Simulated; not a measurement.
Computed results, one entry a study.

```json
{"subject": "Stack of 1T-SnS2 under Al2SSe, unshifted in a perpendicular field", "lattice_ang": [[3.648, 0.0, -0.0], [-1.824, 3.1593, -0.0], [0.0, 0.0, 29.4776]], "atoms": [["S", 0.6667, 0.3333, 0.3053], ["Sn", 1.0, 1.0, 0.3559], ["S", 0.3333, 0.6667, 0.4064], ["Se", 0.3333, 0.6667, 0.5316], ["Al", 0.0, 1.0, 0.5727], ["Al", 0.0, 1.0, 0.6599], ["S", 0.3333, 0.6667, 0.6947]], "method": "plane-wave DFT, PBE-D3(BJ), built-in PAW (and 1 further level or step)", "program": "unnamed code", "settings_of_one_run": "cutoff 420 eV, 18×18×1 k-mesh, smearing width 0.05 eV, 2 layers, stack of 1T-SnS2 under Al2SSe, unshifted", "cost": "9 runs, 6.6 min in all on 4 threads of Arm Neoverse V1, shared host (the runs of this entry)", "notes": "The program’s warnings: xc potential rough in thin density. Semilocal functionals give gaps that are too small, and excitons are not included. Spin-orbit coupling is left out, which matters for the bands of elements this heavy.", "results": {"gap_without_field": "0.788 eV", "ionisation_energy_upper_face": "6.01 eV", "electron_affinity_upper_face": "5.23 eV", "step_between_the_vacuum_levels": "0.0379 eV", "equivalent_conductor_thickness_atoms_held": "11.5 Å"}}
```

[Logs are printed without paths, hosts, clocks, repeated set-up lines and the standing remarks that a program may print on its own settings, such as how far it seeks lower states.]

[Hosts, paths, dates, database ids (printed as entryN), source tags and the programs' standing remarks are cut or masked in the printed files.]

[Maps of the electrostatic potential energy from the program leave out the sawtooth potential of an applied field or a dipole correction, so their vacuum need not be flat; planar profiles and work functions include it.]
